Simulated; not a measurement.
# H-terminated Si(111) with 1 oxygen atom in back bonds of a 2×2 cell: bands and core levels, part 2 of 3

Aim: core-level components, unfolded bands and work function of H-terminated Si(111) with 1 oxygen atom in back bonds of a 2×2 cell.

DFT, PBE, plane-wave PAW, default files, scalar-relativistic.

So far: The structure; Layer-resolved bands, DOS and potential.

### Step 2. Layer-resolved bands, DOS and potential (continued)

A(k,E), total over k along the path and E. Zero: valence-band maximum.

Ten even steps from '_' (0.05 eV⁻¹) to '@' (6.16 eV⁻¹), each cell a mean:
```
==----========++**%%==--------**%%======::::::::....::======
..::--==**%%%%**====##++====**%%**==----==------::::----::..
____..::::::==++******%%@@@@%%++------::::::------==--::____
::::........::==++****++++++++==--::::::..........--++--::::
==========----::::--====--======----::----::....::--..::--==
....__________________::--::....::::::::--========--::......
____________________________________..::::::::--::__________
____________________________________________________________
______________________..::..________________________________
__________________..--++++++==::::__________________________
____________..::--==**######**++----::::......______________
______..::::::==++++++==::--++++++====--------::::....______
::::::....::==----==::______..----------========------::::::
--------==++==--==::__________..--::::::----------------::::
::----====::::--::______________..--::..::::::::::--====----
======----==--::::..............::::::::::::::::::::--======
------::::..::..__________________..::..::::::::::::::------
..........::........__________........::....................
______..::..............................::....______________
__....::..................................::..______________
----::......::::::..............::........::::--------------
..____....______________....__________................____..
```
Columns: k along the path (Å⁻¹) from 0 to 2.58; rows upwards: E (eV) from -7.14 to 4.91.

A(k,E), top over k along the path and E. Zero: valence-band maximum.

Values in eV⁻¹, 12 rows by 16 columns, each cell a mean:
```
0.85 0.85 1.02 1.06 1.11 1.40 0.98 1.03 1.46 1.01 0.85 0.67 0.58 0.43 0.76 0.85
0.24 0.33 0.44 0.75 0.92 1.04 1.34 1.34 0.93 0.66 0.47 0.52 0.62 0.78 0.57 0.25
0.59 0.51 0.50 0.51 0.54 0.61 0.57 0.58 0.51 0.49 0.61 0.53 0.44 0.48 0.45 0.60
0.08 0.12 0.11 0.06 0.06 0.12 0.30 0.23 0.13 0.19 0.23 0.34 0.43 0.27 0.13 0.07
0.02 0.08 0.06 0.03 0.03 0.06 0.18 0.12 0.05 0.04 0.04 0.04 0.04 0.03 0.03 0.02
0.15 0.11 0.15 0.24 0.34 0.77 1.20 1.08 0.64 0.36 0.30 0.25 0.21 0.17 0.16 0.15
0.30 0.31 0.39 0.61 0.88 0.97 0.53 0.68 0.91 0.83 0.65 0.64 0.68 0.56 0.36 0.30
0.65 0.69 0.75 0.72 0.75 0.33 0.23 0.25 0.51 0.63 0.64 0.64 0.58 0.68 0.72 0.65
0.75 0.77 0.75 0.69 0.41 0.33 0.34 0.33 0.35 0.52 0.55 0.53 0.57 0.60 0.67 0.74
0.59 0.57 0.56 0.48 0.41 0.37 0.32 0.35 0.37 0.40 0.57 0.58 0.50 0.56 0.59 0.60
0.45 0.45 0.50 0.49 0.46 0.46 0.49 0.46 0.45 0.50 0.48 0.39 0.37 0.33 0.36 0.45
0.40 0.33 0.28 0.27 0.28 0.30 0.31 0.31 0.30 0.29 0.33 0.40 0.41 0.40 0.39 0.41
```
Columns: k along the path (Å⁻¹) from 0 to 2.58; rows upwards: E (eV) from -7.14 to 4.91.

A(k,E), middle over k along the path and E. Zero: valence-band maximum.

Ten even steps from '0' (0.02 eV⁻¹) to '9' (1.94 eV⁻¹), each cell a mean:
```
322555454621112462222222101333
112469984363225765334444323211
001223456668998744422223453300
222112356888887532321111138532
766665433355456533344211242256
111000000002331133223455553211
000000000000000000234445310000
000000000000000000000000000000
000000000001220000000000000000
000000000246665321000000000000
000000124567886423321111000000
001223356665346765444333321000
333212543430001333445444444333
444466534200000133333444544444
233432132000000012112333354332
222222223211111122110001113221
443211320000000001311111001344
110013100000000000131000000011
000131000000000000012100000000
012310000000000000001210000000
543111222111111122211234444555
000221000000110000012212211101
```
Columns: k along the path (Å⁻¹) from 0 to 2.58; rows upwards: E (eV) from -7.14 to 4.91.

A(k,E), bottom over k along the path and E. Zero: valence-band maximum.

Ten even steps from '_' (0.02 eV⁻¹) to '@' (2.67 eV⁻¹), each cell a mean:
```
==--::--======++++**--......::++##====--::........__..======
..::--==**####++----##++====####++--::::--::::::::::----::..
____......::--==++++**%%@@@@##==::::::......::::::----..____
......____....::==++++==----==--::......______....--==::::..
----------::::......--==----==--::::::::::......::::....::--
______________________..::::____..::::::--======--::....____
____________________________________........::::..__________
____________________________________________________________
______________________..::..________________________________
__________________..--++++++==::..__________________________
______________..----++++==++++==::::::..____________________
________....::--======::..::--==----------::::::::..________
........__..----::--..________::::....::----------::::......
......::--==--::--..____________::::............::--::......
::::--====::..--..______________..--::............::----::::
++**++--------......................::--::::::::::::--==++++
----::::::....______________________....::--------::::::----
____________________________________________________________
________..................................__________________
______........____..........................________________
::::::......................................::::::::::::::::
______....______________________________............________
```
Columns: k along the path (Å⁻¹) from 0 to 2.58; rows upwards: E (eV) from -7.14 to 4.91.

Peaks of A(k,E) at the labelled points: for each region the eleven nearest the zero at most, each over 6 % of that point's highest, less those above the energy where the solved bands run out; weight and spread sum the levels within three half widths or 0.3 eV, so near peaks share levels. Peaks of the spectral function, the first 40 of 132 rows:

| point | weight on | E (eV) | A (1/eV) | weight near the peak | rms spread of levels (eV) |
| --- | --- | --- | --- | --- | --- |
| K | total | -3.86 | 4.094 | 1.77 | 0.122 |
| K | total | -3.52 | 2.746 | 1.36 | 0.13 |
| K | total | -3 | 2.256 | 1.091 | 0.109 |
| K | total | -2.82 | 2.427 | 1.161 | 0.131 |
| K | total | -2.16 | 3.344 | 1.629 | 0.117 |
| K | total | -1.56 | 0.582 | 0.108 | 0 |
| K | total | -1.24 | 0.508 | 0.134 | 0.048 |
| K | total | -0.72 | 0.524 | 0.139 | 0 |
| K | total | 2.02 | 1.224 | 0.292 | 0 |
| K | total | 2.52 | 5.277 | 2.353 | 0.107 |
| K | total | 3.1 | 1.177 | 0.422 | 0.143 |
| K | top | -3.98 | 0.632 | 0.347 | 0.137 |
| K | top | -3.6 | 1.193 | 0.639 | 0.138 |
| K | top | -3 | 0.869 | 0.485 | 0.104 |
| K | top | -2.82 | 1.115 | 0.51 | 0.121 |
| K | top | -2.14 | 0.862 | 0.372 | 0.136 |
| K | top | -1.56 | 0.245 | 0.048 | 0 |
| K | top | -1.22 | 0.337 | 0.105 | 0.048 |
| K | top | -0.72 | 0.385 | 0.11 | 0 |
| K | top | 2.02 | 0.456 | 0.119 | 0 |
| K | top | 2.52 | 1.31 | 0.589 | 0.104 |
| K | top | 3.1 | 0.322 | 0.122 | 0.144 |
| K | middle | -4.34 | 1.802 | 0.561 | 0.016 |
| K | middle | -3.98 | 0.487 | 0.164 | 0.104 |
| K | middle | -3.9 | 0.479 | 0.164 | 0.104 |
| K | middle | -3.36 | 0.485 | 0.166 | 0.097 |
| K | middle | -3 | 0.744 | 0.368 | 0.112 |
| K | middle | -2.8 | 0.803 | 0.397 | 0.137 |
| K | middle | -2.14 | 1.724 | 0.823 | 0.107 |
| K | middle | -1.56 | 0.259 | 0.053 | 0 |
| K | middle | 2.02 | 0.537 | 0.13 | 0 |
| K | middle | 2.52 | 2.387 | 1.036 | 0.105 |
| K | middle | 3.1 | 0.386 | 0.135 | 0.144 |
| K | bottom | -4.32 | 0.788 | 0.196 | 0.017 |
| K | bottom | -3.86 | 3.029 | 1.076 | 0.082 |
| K | bottom | -3.5 | 1.272 | 0.563 | 0.121 |
| K | bottom | -3 | 0.643 | 0.237 | 0.11 |
| K | bottom | -2.82 | 0.513 | 0.254 | 0.14 |
| K | bottom | -2.26 | 1.004 | 0.439 | 0.107 |
| K | bottom | 2.02 | 0.23 | 0.044 | 0 |

The DOS has structure finer than the step of the table below, so its rows give means over 1 eV, whole bins alone (the curve runs from -21.9 to 4.68 eV). Peaks (eV: height): total -2.7: 23.9, 2.8: 20.8, 3.6: 23.7, 4.3: 34.6; Si 3p -2.7: 19.7, -1.6: 17.4, -1.2: 17.2, 4.3: 17.8; Si 3s -9.6: 8.40, -9.3: 8.28, -8.7: 6.08, -6.5: 7.33; H 1s -6.5: 1.72, -5.4: 1.85, -3.9: 3.54, -2.7: 2.34; O 2p -9.9: 0.808, -5.3: 1.66, -4.6: 3.25, -2.6: 0.689.

The DOS by E, zero at the valence-band maximum; means over each step; values in states/eV/cell:

```
E (eV)   total    Si 3p    Si 3s     H 1s     O 2p     O 2s
   -21  5.2e-5        0        0        0        0   3.8e-5
   -20    2.00    0.301    0.193  0.00255   0.0284     1.46
   -19       0        0        0        0        0        0
   -18       0        0        0        0        0        0
   -17       0        0        0        0        0        0
   -16       0        0        0        0        0        0
   -15       0        0        0        0        0        0
   -14       0        0        0        0        0        0
   -13       0        0        0        0        0        0
   -12  0.0854  0.00488   0.0777  0.00204   5.9e-5   1.3e-4
   -11    3.67    0.643     2.81    0.120   0.0660  0.00439
   -10    7.34     1.72     4.97    0.288    0.302  0.00987
    -9    8.92     2.45     5.76    0.391    0.240   0.0166
    -8    6.01     1.77     3.37    0.512    0.282   0.0293
    -7    6.89     2.91     3.08    0.600    0.209   0.0145
    -6    9.23     4.41     3.36    0.860    0.445   0.0328
    -5    7.88     3.48     1.46     1.07     1.72   0.0383
    -4    12.6     8.71     1.07     1.97    0.644  0.00804
    -3    15.8     12.8    0.851     1.50    0.390   0.0101
    -2    17.2     15.4    0.671    0.607    0.362   0.0110
    -1    10.5     9.33    0.245    0.419    0.336   0.0114
     0    1.83     1.71  0.00772  0.00158   0.0598  0.00125
     1    1.97     1.12    0.524   0.0404  0.00715  0.00350
     2    10.3     5.69     2.61    0.356   0.0766   0.0461
     3    18.0     10.2     3.29    0.913   0.0780   0.0438
     4    24.4     13.6     2.78     1.10   0.0705   0.0315
```

This run's widths, added to any smearing of the DOS itself: Gaussian 0.2 eV, Lorentzian 0.05 eV plus 0.05 an eV of depth. Table of intensity by binding energy, zero at the valence-band maximum; values in % of the maximum within 13 eV:

```csv
binding energy (eV),21.2 eV,60 eV,900 eV,1486.7 eV,5414.7 eV
0,7.55,9.68,9.88,6.17,2.13
2,38.6,35.4,58.8,39.9,18.2
4,60.8,38.4,46.5,35.2,22.3
6,36.6,31.4,66.9,62.2,57.2
8,26.5,23.0,70.8,68.6,65.5
10,22.3,23.4,82.0,81.3,80.2
12,-,1.88,8.95,8.93,8.84
14,-,0.648,2.19,2.06,1.87
16,-,0.624,1.81,1.56,1.20
18,-,1.56,4.17,3.30,2.06
20,-,21.5,56.7,43.5,24.8
```

Maxima picked by a test of local sharpness, so broad peaks and shoulders can be missing; peaks within 0.45 eV of a curve's cut are left out. Valence peaks, by row, the first 40 of 51 rows:

| photon energy (eV) | binding energy (eV) | height (% of the maximum within 13 eV) | main shell | its share (%) |
| --- | --- | --- | --- | --- |
| 21.2 | 9.791 | 23.6 | O 2p | 42.77 |
| 21.2 | 7.991 | 26.53 | H 1s | 43.67 |
| 21.2 | 6.391 | 37.47 | H 1s | 49.78 |
| 21.2 | 5.341 | 73.81 | O 2p | 50.14 |
| 21.2 | 4.641 | 100 | O 2p | 69.1 |
| 21.2 | 3.641 | 77.46 | H 1s | 70.79 |
| 21.2 | 2.691 | 72.74 | H 1s | 57.45 |
| 21.2 | 1.741 | 42.6 | H 1s | 40.13 |
| 21.2 | 1.241 | 45.08 | H 1s | 45.35 |
| 21.2 | 0.0411 | 8.372 | O 2p | 65.11 |
| 60 | 20.09 | 21.93 | O 2s | 92.03 |
| 60 | 9.841 | 24.56 | O 2p | 53.24 |
| 60 | 8.741 | 22.61 | O 2p | 47.19 |
| 60 | 7.891 | 23.27 | O 2p | 51.78 |
| 60 | 5.341 | 61.58 | O 2p | 75.64 |
| 60 | 4.641 | 100 | O 2p | 86.97 |
| 60 | 3.841 | 40.23 | O 2p | 53.51 |
| 60 | 2.691 | 48.09 | O 2p | 47.23 |
| 60 | 1.791 | 37.82 | O 2p | 45.92 |
| 60 | 1.191 | 36.8 | O 2p | 49.74 |
| 60 | 0.7911 | 26.71 | O 2p | 61.04 |
| 60 | 0.0411 | 10.78 | O 2p | 63.63 |
| 900 | 20.09 | 57.81 | O 2s | 93.26 |
| 900 | 9.441 | 100 | Si 3s | 91.06 |
| 900 | 7.191 | 60.49 | Si 3s | 83.42 |
| 900 | 6.441 | 84.82 | Si 3s | 78.06 |
| 900 | 5.491 | 62.61 | Si 3s | 66.75 |
| 900 | 4.641 | 47.34 | Si 3s | 47.73 |
| 900 | 3.591 | 59.37 | Si 3p | 58.38 |
| 900 | 2.691 | 70.23 | Si 3p | 72.28 |
| 900 | 1.691 | 64.38 | Si 3p | 77.09 |
| 900 | 1.241 | 54.12 | Si 3p | 79.01 |
| 900 | 0.0411 | 10.85 | Si 3p | 83.84 |
| 1487 | 20.09 | 44.44 | O 2s | 92.37 |
| 1487 | 9.441 | 100 | Si 3s | 94.65 |
| 1487 | 7.191 | 58.06 | Si 3s | 89.62 |
| 1487 | 6.441 | 80.38 | Si 3s | 86.11 |
| 1487 | 4.691 | 36.4 | Si 3s | 63.92 |
| 1487 | 3.541 | 45.19 | Si 3s | 51.98 |
| 1487 | 2.691 | 48.62 | Si 3p | 62.46 |

From the valence-band maximum. Table of planar mean, electrostatic potential by z:

```csv
z (Å),"planar mean, electrostatic potential (eV)"
0.0,4.87
0.5,4.81
1.0,4.75
1.5,4.73
2.0,4.73
2.5,4.73
3.0,4.73
3.5,4.73
4.0,4.73
4.5,4.73
5.0,4.72
5.5,4.70
6.0,4.59
6.5,4.07
7.0,2.17
7.5,1.87
8.0,-3.97
8.5,-9.69
9.0,-10.9
9.5,-6.76
10.0,0.0951
10.5,2.06
11.0,-1.89
11.5,-8.43
12.0,-11.1
12.5,-8.41
13.0,-2.01
13.5,2.00
14.0,0.0424
14.5,-6.51
15.0,-10.3
15.5,-9.77
16.0,-5.61
16.5,0.927
17.0,2.34
17.5,4.19
18.0,4.84
18.5,4.98
19.0,5.00
19.5,5.01
20.0,5.01
20.5,5.01
21.0,5.01
21.5,5.01
22.0,5.01
22.5,5.01
23.0,5.01
23.5,4.95
24.0,4.89
```

The intensity has structure finer than the step of the table below, so its rows give means over 1 eV, whole bins alone (the curve runs from -21.9 to 1.38 eV). Peaks (eV: height): O K -4.6: 99.7; O K, E along x -4.6: 175, -0.8: 42.7; O K, E along y -9.9: 42.2, -5.3: 68.3; O K, E along z -4.7: 103, -2.7: 41.1; Si K-beta -2.3: 100.0.

Shapes are the site's partial DOS without matrix elements, which overweights lines from ligand s bands. Table of intensity by emission energy less the core level's binding energy, zero at the valence-band maximum; means over each step; 7 of 9 lines; values in % of the unpolarised maximum:

```csv
emission energy less the core level's binding energy (eV),O K,"O K, E along x","O K, E along y","O K, E along z",Si K-beta,"Si K-beta, E along x","Si K-beta, E along y"
-21,0.367,0.0592,0.236,0.807,0.613,0.247,1.09
-20,0.788,0.0672,0.418,1.88,1.06,0.321,2.03
-19,0.340,0.0769,0.267,0.677,0.608,0.307,1.00
-18,0.206,0.0888,0.247,0.283,0.428,0.331,0.558
-17,0.202,0.104,0.291,0.212,0.429,0.390,0.488
-16,0.234,0.123,0.372,0.206,0.493,0.477,0.524
-15,0.295,0.149,0.506,0.231,0.608,0.608,0.628
-14,0.404,0.184,0.744,0.283,0.805,0.820,0.820
-13,0.621,0.234,1.25,0.380,1.19,1.23,1.21
-12,1.25,0.317,2.82,0.612,2.26,2.36,2.32
-11,4.79,0.513,12.3,1.59,5.97,6.37,6.22
-10,13.5,0.925,35.4,4.14,11.9,13.0,12.4
-9,13.3,1.56,33.0,5.45,15.8,17.6,16.9
-8,14.7,2.81,33.4,7.85,15.7,17.2,16.8
-7,14.6,8.10,19.5,16.2,22.5,21.6,20.3
-6,28.6,17.7,29.1,39.1,30.3,28.3,27.0
-5,73.3,87.4,46.5,86.1,31.3,28.3,28.0
-4,41.5,72.8,11.7,40.1,58.2,53.7,51.2
-3,22.4,25.4,8.65,33.3,85.9,84.0,79.3
-2,21.1,29.4,8.12,25.7,98.5,102,99.4
-1,18.0,34.9,9.00,10.1,66.4,71.0,71.0
0,5.07,12.6,1.07,1.52,20.4,27.6,23.6
```

Window up to 4.7 eV. Shell moments, by row:

```csv
element,shell,occupied states an atom,centre of occupied part (eV),rms width of occupied part (eV),centre up to the window's top (eV),rms width up to the window's top (eV)
H,1s,1.042,-4.851,2.352,-2.794,4.153
O,2s,1.652,-18.47,4.572,-16.89,7.122
O,2p,5.09,-5.134,2.657,-4.744,3.133
Si,3s,1.164,-7.945,2.555,-5.069,5.334
Si,3p,2.734,-3.711,2.717,-1.331,4.038
```

Shapes are the site's partial DOS without matrix elements, which overweights lines from ligand s bands. Emission peaks, by row, the first 40 of 42 rows:

```
                line  energy (eV)  height (%)
                 O K       -9.891       16.02
                 O K       -7.791       15.46
                 O K       -4.641         100
                 O K       -2.641       27.89
                 O K       -1.891          22
                 O K       -1.191       21.53
                 O K      -0.7911       18.96
                 O K      -0.0911       7.699
      O K, E along x       -4.591       177.1
      O K, E along x       -2.591       33.68
      O K, E along x       -1.841       34.53
      O K, E along x       -1.191       36.98
      O K, E along x      -0.7911       43.53
      O K, E along x      -0.0911       20.62
      O K, E along y       -9.891       42.34
      O K, E along y       -8.191       35.18
      O K, E along y       -6.091       26.91
      O K, E along y       -5.291       68.64
      O K, E along y       -2.641       9.451
      O K, E along y       -1.191        11.8
      O K, E along z       -8.691       6.296
      O K, E along z       -4.741       103.3
      O K, E along z       -2.691       41.39
      O K, E along z       -1.241       16.06
           Si K-beta       -6.341       31.69
           Si K-beta       -2.341         100
Si K-beta, E along x       -8.891       17.95
Si K-beta, E along x       -6.241       29.54
Si K-beta, E along x       -2.141       106.6
Si K-beta, E along y       -6.191       27.78
Si K-beta, E along y       -2.191       103.9
Si K-beta, E along z       -6.391       38.65
Si K-beta, E along z       -5.341       36.65
Si K-beta, E along z       -3.641       86.93
Si K-beta, E along z       -2.691       108.5
Si K-beta, E along z       -1.691       99.23
             Si L2,3       -9.391         100
             Si L2,3       -7.191       52.81
             Si L2,3       -6.491       75.16
             Si L2,3       -3.541       25.11
```

Recipe: projected DOS times atomic cross section and asymmetry factor (linear light, 0° from the polarisation), occupied states only, Fermi edge at 20 K, a Lorentzian width of 0.05 eV growing by 0.05 eV per eV of binding energy, and a resolution of 0.2 eV. Each atom is damped by exp[−depth/(λ cos θ)], θ = 60° from the normal, λ from the universal curve. Curves are cut 10 eV under the photon energy, above any shell that the free atom's threshold puts out of reach, or at the lower edge of the window: 11.2 eV at 21.2 eV, 21.9 eV at 60 eV, 21.9 eV at 900 eV, 21.9 eV at 1486.7 eV and 21.9 eV at 5414.7 eV. Matrix elements of the solid and inelastic losses aren't modelled, nor non-dipole terms, which matter above 3 keV.

Share of each shell in the spectrum's area (%), by photon energy:

| shell | 21.2 eV | 60 eV | 900 eV | 1486.7 eV | 5414.7 eV |
| --- | --- | --- | --- | --- | --- |
| H 1s | 43.2 | 5.7 | 0.2 | 0.1 | 0.0 |
| O 2s | 0.0 | 9.6 | 12.8 | 11.2 | 7.5 |
| O 2p | 38.8 | 53.8 | 2.5 | 1.2 | 0.2 |
| Si 3s | 6.9 | 11.8 | 58.5 | 69.5 | 87.3 |
| Si 3p | 11.1 | 19.1 | 26.1 | 18.0 | 5.0 |

Cross sections used, in Mb an electron:

| shell | 21.2 eV | 60 eV | 900 eV | 1486.7 eV | 5414.7 eV |
| --- | --- | --- | --- | --- | --- |
| H 1s | 1.9 | 0.092 | 1.6e-5 | 3.0e-6 | 3.7e-8 |
| O 2s | - | 0.41 | 0.0034 | 9.4e-4 | 2.4e-5 |
| O 2p | 2.7 | 0.89 | 3.7e-4 | 6.3e-5 | 4.6e-7 |
| Si 3s | 0.13 | 0.15 | 0.0016 | 5.3e-4 | 2.1e-5 |
| Si 3p | 0.15 | 0.13 | 4.1e-4 | 8.8e-5 | 1.1e-6 |

Regions along c: top from 13.9 to 21.1 Å, middle from 10.3 to 13.9 Å, bottom from 3.0 to 10.3 Å.

The largest force component on a free atom is 0.006 eV/Å, so the atoms are at rest for these settings too.

Cost of the run (SCF, states at listed k-points, fields at the nuclei and DOS, PBE, Si24H8O, 33 atoms, k-mesh 3×3×1, cutoff 420 eV): 2.6 min of wall time on 4 threads of Intel Xeon at 2.80GHz (Skylake/Cascade Lake), shared host.

(Part 2 of 3 ends here.)

[Logs are printed without paths, hosts, clocks, repeated set-up lines and the standing remarks that a program may print on its own settings, such as how far it seeks lower states.]

[Hosts, paths, dates, database ids (printed as entryN), source tags and the programs' standing remarks are cut or masked in the printed files.]

[Maps of the electrostatic potential energy from the program leave out the sawtooth potential of an applied field or a dipole correction, so their vacuum need not be flat; work functions include it.]
